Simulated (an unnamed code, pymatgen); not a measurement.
**Powder indexing, worked**

The list is the powder pattern of one crystalline phase, taken with neutrons of λ = 1.594 Å. Its formula is WBrF.

The pattern is calculated, not measured: kinematic powder neutron diffraction, constant wavelength, bound coherent scattering lengths of natural elements, Lorentz factor 1/(sin² θ cos θ), nuclear scattering alone (pymatgen; no thermal factor). Listed are lines of intensity 0.1 or more between 0° and 80°.

| 2θ (°) | I |
| --- | --- |
| 9.106 | 100.0 |
| 18.270 | 0.5 |
| 27.554 | 14.7 |
| 30.134 | 2.3 |
| 34.204 | 55.9 |
| 37.027 | 3.2 |
| 40.179 | 2.8 |
| 40.982 | 6.7 |
| 42.071 | 20.9 |
| 45.211 | 84.0 |
| 46.770 | 1.2 |
| 47.483 | 49.3 |
| 50.097 | 11.5 |
| 55.779 | 1.0 |
| 56.408 | 21.7 |
| 56.887 | 18.9 |
| 59.347 | 45.6 |
| 60.183 | 11.6 |
| 62.650 | 0.2 |
| 63.906 | 23.1 |
| 64.928 | 7.2 |
| 66.646 | 12.9 |
| 67.514 | 7.2 |
| 67.995 | 1.1 |
| 70.313 | 34.1 |
| 72.050 | 4.4 |
| 72.470 | 1.8 |
| 74.106 | 2.2 |
| 74.935 | 0.3 |
| 78.769 | 2.2 |
| 78.848 | 0.5 |
| 79.301 | 46.7 |

Q: What are the crystal system, the lattice parameters and the possible space groups?

The lines index on tetragonal axes, where 1/d² = (h² + k²)/a² + l²/c². Least squares over the listed lines gives 1/a² = 0.096458 and 1/c² = 0.009920 Å⁻².

| 2θ (°) | 1/d² obs | hkl | 1/d² calc |
| --- | --- | --- | --- |
| 9.106 | 0.00992 | 001 | 0.00992 |
| 18.270 | 0.03968 | 002 | 0.03968 |
| 27.554 | 0.08928 | 003 | 0.08928 |
| 30.134 | 0.10638 | 101 | 0.10638 |
| 34.204 | 0.13614 | 102 | 0.13614 |
| 37.027 | 0.15873 | 004 | 0.15872 |
| 40.179 | 0.18574 | 103 | 0.18574 |
| 40.982 | 0.19292 | 110 | 0.19292 |
| 42.071 | 0.20283 | 111 | 0.20284 |
| 45.211 | 0.23260 | 112 | 0.23260 |
| 46.770 | 0.24801 | 005 | 0.24801 |
| 47.483 | 0.25518 | 104 | 0.25518 |
| 50.097 | 0.28220 | 113 | 0.28220 |
| 55.779 | 0.34446 | 105 | 0.34447 |
| 56.408 | 0.35164 | 114 | 0.35164 |
| 56.887 | 0.35713 | 006 | 0.35713 |
| 59.347 | 0.38583 | 200 | 0.38583 |
| 60.183 | 0.39575 | 201 | 0.39575 |
| 62.650 | 0.42551 | 202 | 0.42551 |
| 63.906 | 0.44092 | 115 | 0.44092 |
| 64.928 | 0.45359 | 106 | 0.45359 |
| 66.646 | 0.47511 | 203 | 0.47511 |
| 67.514 | 0.48609 | 007 | 0.48609 |
| 67.995 | 0.49221 | 211 | 0.49221 |
| 70.313 | 0.52197 | 212 | 0.52197 |
| 72.050 | 0.54456 | 204 | 0.54456 |
| 72.470 | 0.55005 | 116 | 0.55005 |
| 74.106 | 0.57158 | 213 | 0.57157 |
| 74.935 | 0.58255 | 107 | 0.58255 |
| 78.769 | 0.63383 | 205 | 0.63384 |
| 78.848 | 0.63490 | 008 | 0.63490 |
| 79.301 | 0.64101 | 214 | 0.64101 |

Cell: a = 3.2198 Å, c = 10.0401 Å; volume 104.1 Å³.

In the true structure no condition holds for general hkl: the lattice is primitive. Further conditions: hk0: h+k=2n (conditions on zones mark glide planes, those on rows screw axes). Absences alone leave P4/n and P4/nmm; intensities must choose among them.

In the model, 2 formula units of WBrF fill the cell, 17.3 Å³ a site, density 9.02 g/cm³.

Structure used (WBrF, P4/nmm (no. 129, origin choice 1)):

```
site  atom    x  y       z  occupancy
  2c     W  1/2  0  0.8300          1
  2c  Br/F  1/2  0  0.3114    0.5/0.5
  2a  F/Br    0  0       0    0.5/0.5
```

A made-up structure: cell and coordinates come from a PBE relaxation of a made-up starting structure. For this simulation it was changed by hand, without relaxation: 0.5 of the F on site 3 is exchanged with Br of site 2.

Measured cost of the runs behind these results (WBrF), all on 4 threads of Intel Xeon Platinum 8375C at 2.90GHz (Ice Lake), shared host:

| program | run | level | atoms | k-mesh | cutoff | wall time |
| --- | --- | --- | --- | --- | --- | --- |
| pymatgen | neutron powder pattern | – | – | – | – | 1.2 s |
| unnamed code | cell relaxation | PBE | 6 | 7×7×4 | 420 eV | 39 s |

[Logs are printed without paths, hosts, clocks, repeated set-up lines and the standing remarks that a program may print on its own settings, such as how far it seeks lower states.]

[A formula made up here can match a known compound.]
